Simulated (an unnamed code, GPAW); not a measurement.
# Polarising AgCl (001), 5 units with a field along the normal

The dipole of the cell at several fields, atoms fixed. What does the strongest field give, and what length does the slope stand for?

How it was computed: GPAW 26.7.0, plane waves (400 eV), PAW setups, PBE, 7×7 mesh, a dipole layer in the vacuum; geometry relaxed without an applied field with the unnamed code. The cell's area is 15.06 Å², and e/ε0 = 180.95 V Å.

The runs, one held back:

| field (V/Å) | dipole (e Å) |
| --- | --- |
| −0.2 | −0.1900 |
| −0.1 | −0.0949 |
| −0.05 | −0.0475 |
| 0.05 | 0.0475 |
| 0.1 | 0.0949 |
| 0.2 | 0.1900 |
| 0.3 | ? |

To predict: What is the dipole at 0.3 V/Å?

A: A line through the 6 points has the slope α = 0.950 e Å per V/Å and the intercept p₀ = 0.0000 e Å (r.m.s. residual 5.2e−05). At 0.3 V/Å it gives p = 0.0000 + 0.950 × 0.3 = 0.2849 e Å; the run gives 0.2858 e Å, so the response stays linear to 0.3 % of the induced part. Dividing by ε0 and the area: α/(ε0 A) = 0.950 × 180.95 / 15.06 = 11.41 Å, against 11.71 Å between the outer nuclei. For a gapped layer this length is t(1 − 1/ε), so it fixes ε only once a thickness t is chosen.

Caveats: This is the electronic response alone; ions that move would add to it in polar layers. No run was spin-polarised, so magnetic states weren't tested.

Wall times in the study that this comes from, which may hold more runs than are used here (PBE, AgCl, 10 atoms), on shared hosts:

| program | run | k-mesh | cutoff | hardware | runs | wall time |
| --- | --- | --- | --- | --- | --- | --- |
| unnamed code | cell relaxation | 7×7×1 | 420 eV | 4 threads of Intel Xeon Platinum 8375C at 2.90GHz (Ice Lake) | 1 | 38 s |
